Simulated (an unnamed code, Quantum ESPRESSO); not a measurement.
## Mg (Im-3m): electron–phonon coupling with Quantum ESPRESSO

Wanted: phonons, linewidths and couplings of Mg (Im-3m) from a second program.

Method: DFT PBEsol, scalar-relativistic, plane waves, PAW, in the first sound run; inputs show where later runs differ, in the unnamed code and Quantum ESPRESSO 7.5.

This is not the structure that Mg takes at ambient pressure and room temperature (hexagonal, No. 194); it is a model or a phase of other conditions.

### 1. Starting point

Symmetry: Im-3m, No. 229, cubic system. The conventional cell has a = 3.546 Å, b = 3.546 Å, c = 3.546 Å, α = 90.00°, β = 90.00°, γ = 90.00°. Mg has 8 Mg at 3.07 Å nearest.

### 2. Relaxation

The structure is brought to rest under this functional.

Input file input.yaml:

```yaml
crystal:
  lattice:
    - [-1.7727644967, 1.7727644967, 1.7727644967]
    - [1.7727644967, -1.7727644967, 1.7727644967]
    - [1.7727644967, 1.7727644967, -1.7727644967]
  atoms:
    - { symbol: Mg, position: [0.0, 0.0, 0.0] }
kpoints:
  mp_grid: { grid: [12, 12, 12] }
hamiltonian:
  xc: pbesol
scf:
  occupations: { method: gaussian, width: 0.1 }
output:
  forces: true
  stress: true
  eigenvalues: true
relax:
  adjacent_minimum: "off"
  f_tol: 0.005
  max_steps: 80
  cell: { stress_tol: 0.05 }
```

On the command line:

```bash
$ dft run input.yaml --threads 4 --pin off --max-ram 8192MiB --backend cpu --events-out ev --progress --plain --runs-dir out
```

Numbers of over 12 decimals in the logs are rounded to 6 here.

Output:

```text
[the first part of the log is left out]
  E_nonlocal   = 96.375045
  E_hartree    = 574.310868
  E_xc         = -28.183880
  E_vxc        = -36.540692  (∫ρ·V_xc dr)
  E_paw        = -281.280814  (= ΣΔE_a)
  E_vpaw       = -26.898317  (= ΣTr[D̂ρ^β])
  E_aug_tail   = -0.000002  (compensation charges beyond the density's cutoff)
  E_ewald      = -737.328057
  E_core_change = 0.058862  (= ΣΔE_core)
  E_smearing   = -0.002502  (= −TS)
  E_closure    = 0.000000  (closes the sum)
  Σ components = -1912.019859   (vs F -1912.019859, Δ=0.00e0)
--- Forces (eV/Å), atoms counted from 1 ---
  atom   1  Mg     0.00000000     0.00000000     0.00000000
  max |Σ_I F_I| component: 1.45e-29 eV/Å
--- Stress (GPa, compression-positive) ---
        0.000595       0.000000      -0.000000
        0.000000       0.000595       0.000000
       -0.000000      -0.000000       0.000595
  P = ⅓ Tr σ = 0.0006 GPa (0.006 kbar)
--- Band table (eV; the first three rows and the last of 72) ---
  k-point 0: bands = ["-69.8566", "-36.7793", "-36.7793", "-36.7793", "-1.2290", "18.9818", "18.9818", "18.9818", "21.0251"]
  k-point 1: bands = ["-69.8564", "-36.7818", "-36.7802", "-36.7793", "-1.0625", "17.2057", "18.2134", "18.2893", "19.7288"]
  k-point 2: bands = ["-69.8557", "-36.7885", "-36.7825", "-36.7792", "-0.5653", "14.3028", "16.9895", "17.2683", "18.4503"]
  k-point 71: bands = ["-69.8501", "-36.8066", "-36.8066", "-36.8066", "9.7238", "9.7238", "9.7238", "9.8280", "9.8280"]
--- Relaxed structure (3 steps of the walk, 3 accepted, 1 SCFs on fresh bases) ---
  F+E_penalty+E_count = -1912.01985904 eV   max|allowed force component| = 0.000e0 eV/Å   (the final SCF, on the basis selected at the relaxed cell)
  cell:  # Å, volume = 22.4379 Å³
    - [-1.776810, 1.776810, 1.776810]
    - [1.776810, -1.776810, 1.776810]
    - [1.776810, 1.776810, -1.776810]
  atoms:
    - { symbol: Mg, position: [0.0, 0.0, 0.0] }
```

Elapsed: 1.1 s, on 4 threads of Arm Neoverse V2, shared host; peak memory 0.27 GiB; 3.5 s of CPU time.

Step by step:

```tsv
step	energy less that of the first step (eV)	largest force component (eV/Å)	pressure (GPa)	volume (Å³)
1	0.0000	0.0000	0.26	22.29
2	-0.0001	0.0000	0.06	22.40
3	-0.0001	0.0000	0.00	22.44
4	-0.0001	0.0000	0.00	22.44
```

The log counts 1 steps on a newly chosen plane-wave basis, not all of them marked here; energy and pressure can jump at such steps.

```tsv
conventional cell, symmetrised	before	after	change
a (Å)	3.546	3.554	+0.2 %
b (Å)	3.546	3.554	+0.2 %
c (Å)	3.546	3.554	+0.2 %
volume (Å³/atom)	22.29	22.44	+0.7 %
```

The relaxed structure:

```xyz
1
Lattice="-1.7768 1.7768 1.7768 1.7768 -1.7768 1.7768 1.7768 1.7768 -1.7768" Properties=species:S:1:pos:R:3 pbc="T T T"
Mg    0.0000    0.0000    0.0000
```

Numbers from this step:

```yaml
pressure: 5.95e-4 GPa
volume_per_atom: 22.44 Å³
metallic_on_mesh: yes
gap_on_the_k_mesh: 0 eV
```

The largest force is now zero by symmetry and the largest stress component 6.0e-4 GPa.

### 3. Second program, ground state

ph.x needs a tightly converged ground state on the same k mesh; the cell is that of the step before.

This step: DFT PBEsol, scalar-relativistic, plane waves, GBRV ultrasoft pseudopotentials (Quantum ESPRESSO 7.5).

Input file pw.in:

```
 &control
    calculation='scf',
    prefix='x',
    outdir='./tmp',
    pseudo_dir='./pseudo',
    tprnfor=.true.,
    tstress=.true.,
 /
 &system
    ibrav=0,
    nat=1,
    ntyp=1,
    ecutwfc=52.0,
    ecutrho=416.0,
    occupations='smearing',
    smearing='mp',
    degauss=0.01469973,
    nbnd=12,
 /
 &electrons
    conv_thr=1.0d-11,
    mixing_beta=0.5,
 /
ATOMIC_SPECIES
 Mg     24.3050  Mg.upf
CELL_PARAMETERS angstrom
    -1.776809894    1.776809894    1.776809894
     1.776809894   -1.776809894    1.776809894
     1.776809894    1.776809894   -1.776809894
ATOMIC_POSITIONS crystal
 Mg     0.000000000   0.000000000   0.000000000
K_POINTS automatic
 8 8 8 0 0 0
```

On the command line:

```bash
$ OMP_NUM_THREADS=1 mpirun -n 4 pw.x -nk 4 -in pw.in > pw.x.log
```

Output:

```text
Program PWSCF v.7.5

     This program is part of the open-source Quantum ESPRESSO suite
     for quantum simulation of materials; please cite
         "P. Giannozzi et al., J. Phys.:Condens. Matter 21 395502 (2009);
         "P. Giannozzi et al., J. Phys.:Condens. Matter 29 465901 (2017);
         "P. Giannozzi et al., J. Chem. Phys. 152 154105 (2020);
     in publications or presentations arising from this work. More details at

     Message from routine setup:
     using ibrav=0 with symmetry is DISCOURAGED, use correct ibrav instead

     G-vector sticks info
     --------------------
     sticks:   dense  smooth     PW     G-vecs:    dense   smooth      PW
     Sum        1051     531    201                21769     7707    1745

     Using Slab Decomposition

     bravais-lattice index     =            0
     lattice parameter (alat)  =       5.8157  a.u.
     unit-cell volume          =     151.4187 (a.u.)^3
     number of atoms/cell      =            1
     number of atomic types    =            1
     number of electrons       =        10.00
     number of Kohn-Sham states=           12
     kinetic-energy cutoff     =      52.0000  Ry
     charge density cutoff     =     416.0000  Ry
     scf convergence threshold =      1.0E-11
     mixing beta               =       0.5000
     number of iterations used =            8  plain     mixing
     Exchange-correlation= SLA  PW   PSX  PSC
                           (   1   4  10   8   0   0   0)

     celldm(1)=   5.815679  celldm(2)=   0.000000  celldm(3)=   0.000000
     celldm(4)=   0.000000  celldm(5)=   0.000000  celldm(6)=   0.000000

     crystal axes: (cart. coord. in units of alat)
               a(1) = (  -0.577350   0.577350   0.577350 )
               a(2) = (   0.577350  -0.577350   0.577350 )
               a(3) = (   0.577350   0.577350  -0.577350 )

     reciprocal axes: (cart. coord. in units 2 pi/alat)
               b(1) = ( -0.000000  0.866025  0.866025 )
               b(2) = (  0.866025 -0.000000  0.866025 )
               b(3) = (  0.866025  0.866025  0.000000 )

     PseudoPot. # 1 for Mg read from file:
     ./pseudo/Mg.upf
     Pseudo is Ultrasoft, Zval = 10.0
     Using radial grid of  821 points,  7 beta functions with:
                l(1) =   0
                l(2) =   0
                l(3) =   0
                l(4) =   1
                l(5) =   1
                l(6) =   2
                l(7) =   2
     Q(r) pseudized with  8 coefficients,  rinner =    1.200   1.200   1.200
                                                       1.200   1.200

     atomic species   valence    mass     pseudopotential
     Mg               10.00    24.30500     Mg( 1.00)

     48 Sym. Ops., with inversion, found

   Cartesian axes

     site n.     atom                  positions (alat units)
         1        Mg     tau(   1) = (   0.0000000   0.0000000   0.0000000  )

     number of k points=    29  Methfessel-Paxton smearing, width (Ry)=  0.0147
                       cart. coord. in units 2pi/alat
        k(    1) = (   0.0000000   0.0000000   0.0000000), wk =   0.0039062
        k(    2) = (   0.1082532   0.1082532   0.0000000), wk =   0.0468750
        k(    3) = (   0.2165064   0.2165064   0.0000000), wk =   0.0468750
        k(    4) = (   0.3247595   0.3247595   0.0000000), wk =   0.0468750
        k(    5) = (  -0.4330127  -0.4330127   0.0000000), wk =   0.0234375
        k(    6) = (   0.2165064   0.1082532   0.1082532), wk =   0.0937500
        k(    7) = (   0.3247595   0.2165064   0.1082532), wk =   0.1875000
        k(    8) = (   0.4330127   0.3247595   0.1082532), wk =   0.1875000
        k(    9) = (   0.4330127   0.2165064   0.2165064), wk =   0.0937500
        k(   10) = (   0.5412659   0.3247595   0.2165064), wk =   0.0937500
        k(   11) = (   0.2165064   0.2165064   0.2165064), wk =   0.0312500
        k(   12) = (   0.3247595   0.3247595   0.2165064), wk =   0.0937500
        k(   13) = (   0.4330127   0.4330127   0.2165064), wk =   0.0468750
        k(   14) = (   0.0000000   0.0000000   0.2165064), wk =   0.0234375
        k(   15) = (   0.4330127   0.3247595   0.3247595), wk =   0.0937500
        k(   16) = (   0.0000000  -0.1082532   0.3247595), wk =   0.0937500
[...]
k(   22) = (   0.4330127   0.4330127   0.4330127), wk =   0.0078125
        k(   23) = (   0.0000000   0.0000000   0.4330127), wk =   0.0234375
        k(   24) = (  -0.0000000  -0.1082532   0.5412659), wk =   0.0937500
        k(   25) = (  -0.8660254  -0.2165064  -0.2165064), wk =   0.0468750
        k(   26) = (  -0.7577722  -0.1082532  -0.2165064), wk =   0.0937500
        k(   27) = (  -0.0000000  -0.0000000   0.6495191), wk =   0.0234375
        k(   28) = (  -0.8660254  -0.1082532  -0.1082532), wk =   0.0468750
        k(   29) = (  -0.8660254  -0.8660254  -0.8660254), wk =   0.0039062

     Dense  grid:    21769 G-vectors     FFT dimensions: (  40,  40,  40)

     Smooth grid:     7707 G-vectors     FFT dimensions: (  27,  27,  27)

     Initial potential from superposition of free atoms

     starting charge       9.6998, renormalised to      10.0000
     Starting wfcs are    5 randomized atomic wfcs +    7 random wfcs

     Self-consistent Calculation

     iteration #  1     ecut=    52.00 Ry     beta= 0.50
     Davidson diagonalization with overlap
     ethr =  1.00E-02,  avg # of iterations =  6.2

     total energy              =    -125.10169867 Ry
     estimated scf accuracy    <       0.14834520 Ry

     iteration #  2     ecut=    52.00 Ry     beta= 0.50
     Davidson diagonalization with overlap
     ethr =  1.48E-03,  avg # of iterations =  1.5

     total energy              =    -125.11384171 Ry
     estimated scf accuracy    <       0.00979087 Ry

     iteration #  3     ecut=    52.00 Ry     beta= 0.50
     Davidson diagonalization with overlap
     ethr =  9.79E-05,  avg # of iterations =  2.1

     total energy              =    -125.11462815 Ry
     estimated scf accuracy    <       0.00073920 Ry

     iteration #  4     ecut=    52.00 Ry     beta= 0.50
     Davidson diagonalization with overlap
     ethr =  7.39E-06,  avg # of iterations =  2.3

     total energy              =    -125.11467268 Ry
     estimated scf accuracy    <       0.00000037 Ry

     iteration #  5     ecut=    52.00 Ry     beta= 0.50
     Davidson diagonalization with overlap
     ethr =  3.75E-09,  avg # of iterations =  2.1

     total energy              =    -125.11467319 Ry
     estimated scf accuracy    <       0.00000007 Ry

     iteration #  6     ecut=    52.00 Ry     beta= 0.50
     Davidson diagonalization with overlap
     ethr =  6.73E-10,  avg # of iterations =  1.9

     total energy              =    -125.11467318 Ry
     estimated scf accuracy    <          4.4E-09 Ry

     iteration #  7     ecut=    52.00 Ry     beta= 0.50
     Davidson diagonalization with overlap
     ethr =  4.38E-11,  avg # of iterations =  2.0

     total energy              =    -125.11467318 Ry
     estimated scf accuracy    <          2.4E-10 Ry

     iteration #  8     ecut=    52.00 Ry     beta= 0.50
     Davidson diagonalization with overlap
     ethr =  2.42E-12,  avg # of iterations =  2.0

     End of self-consistent calculation

          k = 0.0000 0.0000 0.0000 (   959 PWs)   bands (ev):

   -70.1512 -37.0941 -37.0941 -37.0941  -1.4744  18.7150  18.7150  18.7150
    20.7632  20.7648  21.0144  21.0144

          k = 0.1083 0.1083 0.0000 (   957 PWs)   bands (ev):

   -70.1507 -37.0994 -37.0960 -37.0941  -1.1006  15.5127  17.3375  17.5191
    18.8182  19.5010  21.3991  21.6501

          k = 0.2165 0.2165 0.0000 (   959 PWs)   bands (ev):

   -70.1494 -37.1122 -37.1005 -37.0940   0.0110  11.2619  15.6769  16.1744
    17.2056  18.4333  22.4910  22.4944

          k = 0.3248 0.3248 0.0000 (   963 PWs)   bands (ev):

   -70.1481 -37.1250 -37.1051 -37.0939   1.8309   7.5196  14.6233  15.3426
    16.2350  17.5716  23.8036  24.3490

          k =-0.4330-0.4330 0.0000 (   962 PWs)   bands (ev):

   -70.1475 -37.1302 -37.1069 -37.0938   4.0512   4.6572  14.2674  15.0645
    15.9119  17.2533  24.8887  26.3976

          k = 0.2165 0.1083 0.1083 (   965 PWs)   bands (ev):

   -70.1497 -37.1083 -37.0981 -37.0954  -0.3579  13.2689  13.9140  16.3584
    18.8323  19.6500  22.0514  22.2262

          k = 0.3248 0.2165 0.1083 (   956 PWs)   bands (ev):

   -70.1484 -37.1197 -37.1034 -37.0958   1.1080   9.5411  12.3276  15.1635
    17.9770  20.1299  21.6005  24.9323

          k = 0.4330 0.3248 0.1083 (   959 PWs)   bands (ev):

   -70.1475 -37.1274 -37.1078 -37.0958   3.2507   6.1389  11.6348  14.5368
    17.3631  20.0329  22.8462  25.4304

          k = 0.4330 0.2165 0.2165 (   968 PWs)   bands (ev):

   -70.1475 -37.1237 -37.1095 -37.0978   2.9024   8.1370   9.0485  14.2309
    19.1878  20.1549  23.7852  24.8730

          k = 0.5413 0.3248 0.2165 (   956 PWs)   bands (ev):

   -70.1471 -37.1236 -37.1141 -37.0983   5.0678   5.6813   8.3606  13.9069
    19.2570  21.5573  22.1968  25.3342

          k = 0.2165 0.2165 0.2165 (   962 PWs)   bands (ev):

   -70.1488 -37.1178 -37.0984 -37.0984   0.7438  11.5554  11.5554  13.0537
    21.8901  21.8901  22.7154  22.7154

          k = 0.3248 0.3248 0.2165 (   958 PWs)   bands (ev):

   -70.1478 -37.1235 -37.1053 -37.0988   2.5468   8.1449  10.5219  11.7833
    21.6276  21.9397  24.2877  24.7718

          k = 0.4330 0.4330 0.2165 (   954 PWs)   bands (ev):

   -70.1474 -37.1247 -37.1093 -37.0990   4.7275   5.3607  10.1773  11.4153
    21.3374  21.7758  25.3952  26.8866

          k = 0.0000 0.0000 0.2165 (   967 PWs)   bands (ev):

   -70.1501 -37.1005 -37.0979 -37.0979  -0.7284  15.2555  15.2555  16.2060
    17.8907  19.4411  21.9668  21.9668

          k = 0.4330 0.3248 0.3248 (   958 PWs)   bands (ev):

   -70.1474 -37.1205 -37.1110 -37.1023   4.6360   7.1081   7.9385  10.6738
    23.4182  23.9084  25.1664  26.2621

          k = 0.0000-0.1083 0.3248 (   959 PWs)   bands (ev):

   -70.1489 -37.1118 -37.1025 -37.0984   0.3784  11.5506  13.6525  15.2296
    17.5932  18.8025  21.1713  24.5370

          k =-0.0000-0.2165 0.4330 (   963 PWs)   bands (ev):

[...]
k = 0.1083-0.1083 0.4330 (   963 PWs)   bands (ev):

[...]
k =-0.8660-0.3248-0.3248 (   962 PWs)   bands (ev):

[...]
k =-0.7578-0.2165-0.3248 (   956 PWs)   bands (ev):

[...]
k =-0.6495-0.2165-0.2165 (   952 PWs)   bands (ev):

[...]
k = 0.4330 0.4330 0.4330 (   952 PWs)   bands (ev):

   -70.1473 -37.1116 -37.1116 -37.1116   6.7658   6.7658   6.7658   8.7224
    26.1251  26.1251  27.4346  27.4346

          k = 0.0000 0.0000 0.4330 (   968 PWs)   bands (ev):

   -70.1477 -37.1125 -37.1073 -37.1073   1.4714  12.0431  12.0431  12.5308
    14.8374  21.6102  22.8076  23.7163

          k =-0.0000-0.1083 0.5413 (   958 PWs)   bands (ev):

   -70.1465 -37.1214 -37.1121 -37.1080   3.2606   8.8283  11.0778  12.3828
    14.9965  19.9774  21.5100  24.0332

          k =-0.8660-0.2165-0.2165 (   950 PWs)   bands (ev):

   -70.1461 -37.1257 -37.1141 -37.1076   5.4116   6.0779  10.7564  12.1483
    16.4455  17.8482  21.2473  23.8394

          k =-0.7578-0.1083-0.2165 (   953 PWs)   bands (ev):

   -70.1458 -37.1230 -37.1182 -37.1096   5.3376   7.8040   8.6827  13.3324
    14.4582  17.1661  21.8015  26.8120

          k =-0.0000-0.0000 0.6495 (   956 PWs)   bands (ev):

   -70.1455 -37.1197 -37.1171 -37.1171   5.0116  10.1174  10.1174  10.3174
    12.5269  16.7482  25.1669  26.5116

          k =-0.8660-0.1083-0.1083 (   956 PWs)   bands (ev):

   -70.1450 -37.1225 -37.1191 -37.1172   7.1213   7.7129   9.7980  10.8242
    12.6397  14.7925  25.4411  27.1499

          k =-0.8660-0.8660-0.8660 (   976 PWs)   bands (ev):

   -70.1446 -37.1212 -37.1212 -37.1212   9.4794   9.4794   9.4794   9.5789
     9.5789  13.3223  28.9404  28.9404

     the Fermi energy is     5.4638 ev

!    total energy              =    -125.11467318 Ry
     estimated scf accuracy    <          4.1E-13 Ry
     smearing contrib. (-TS)   =      -0.00002283 Ry
     internal energy E=F+TS    =    -125.11465035 Ry

     The total energy is F=E-TS. E is the sum of the following terms:
     one-electron contribution =    -104.08684198 Ry
     hartree contribution      =      49.76230945 Ry
     xc contribution           =     -16.59750518 Ry
     ewald contribution        =     -54.19261265 Ry

     convergence has been achieved in   8 iterations

     Forces acting on atoms (cartesian axes, Ry/au):

     atom    1 type  1   force =     0.00000000    0.00000000    0.00000000

     Total force =     0.000000     Total SCF correction =     0.000000

     Computing stress (Cartesian axis) and pressure

          total   stress  (Ry/bohr**3)                   (kbar)     P=       -1.69
  -0.00001150   0.00000000   0.00000000           -1.69        0.00        0.00
   0.00000000  -0.00001150   0.00000000            0.00       -1.69        0.00
   0.00000000   0.00000000  -0.00001150            0.00        0.00       -1.69

     Writing all to output data dir ./tmp/x.save/ :
     XML data file, charge density, pseudopotentials, collected wavefunctions

   JOB DONE.
```

This step gave:

```
pressure : -0.1690 GPa
```

With these potentials, mesh and smearing the cell is at -0.17 GPa.

(Continued in part 2 of 4.)

[Logs are printed without paths, hosts, clocks, repeated set-up lines and the standing remarks that a program may print on its own settings, such as how far it seeks lower states.]

[Hosts, paths, dates, database ids (printed as entryN), source tags and the programs' standing remarks are cut or masked in the printed files.]
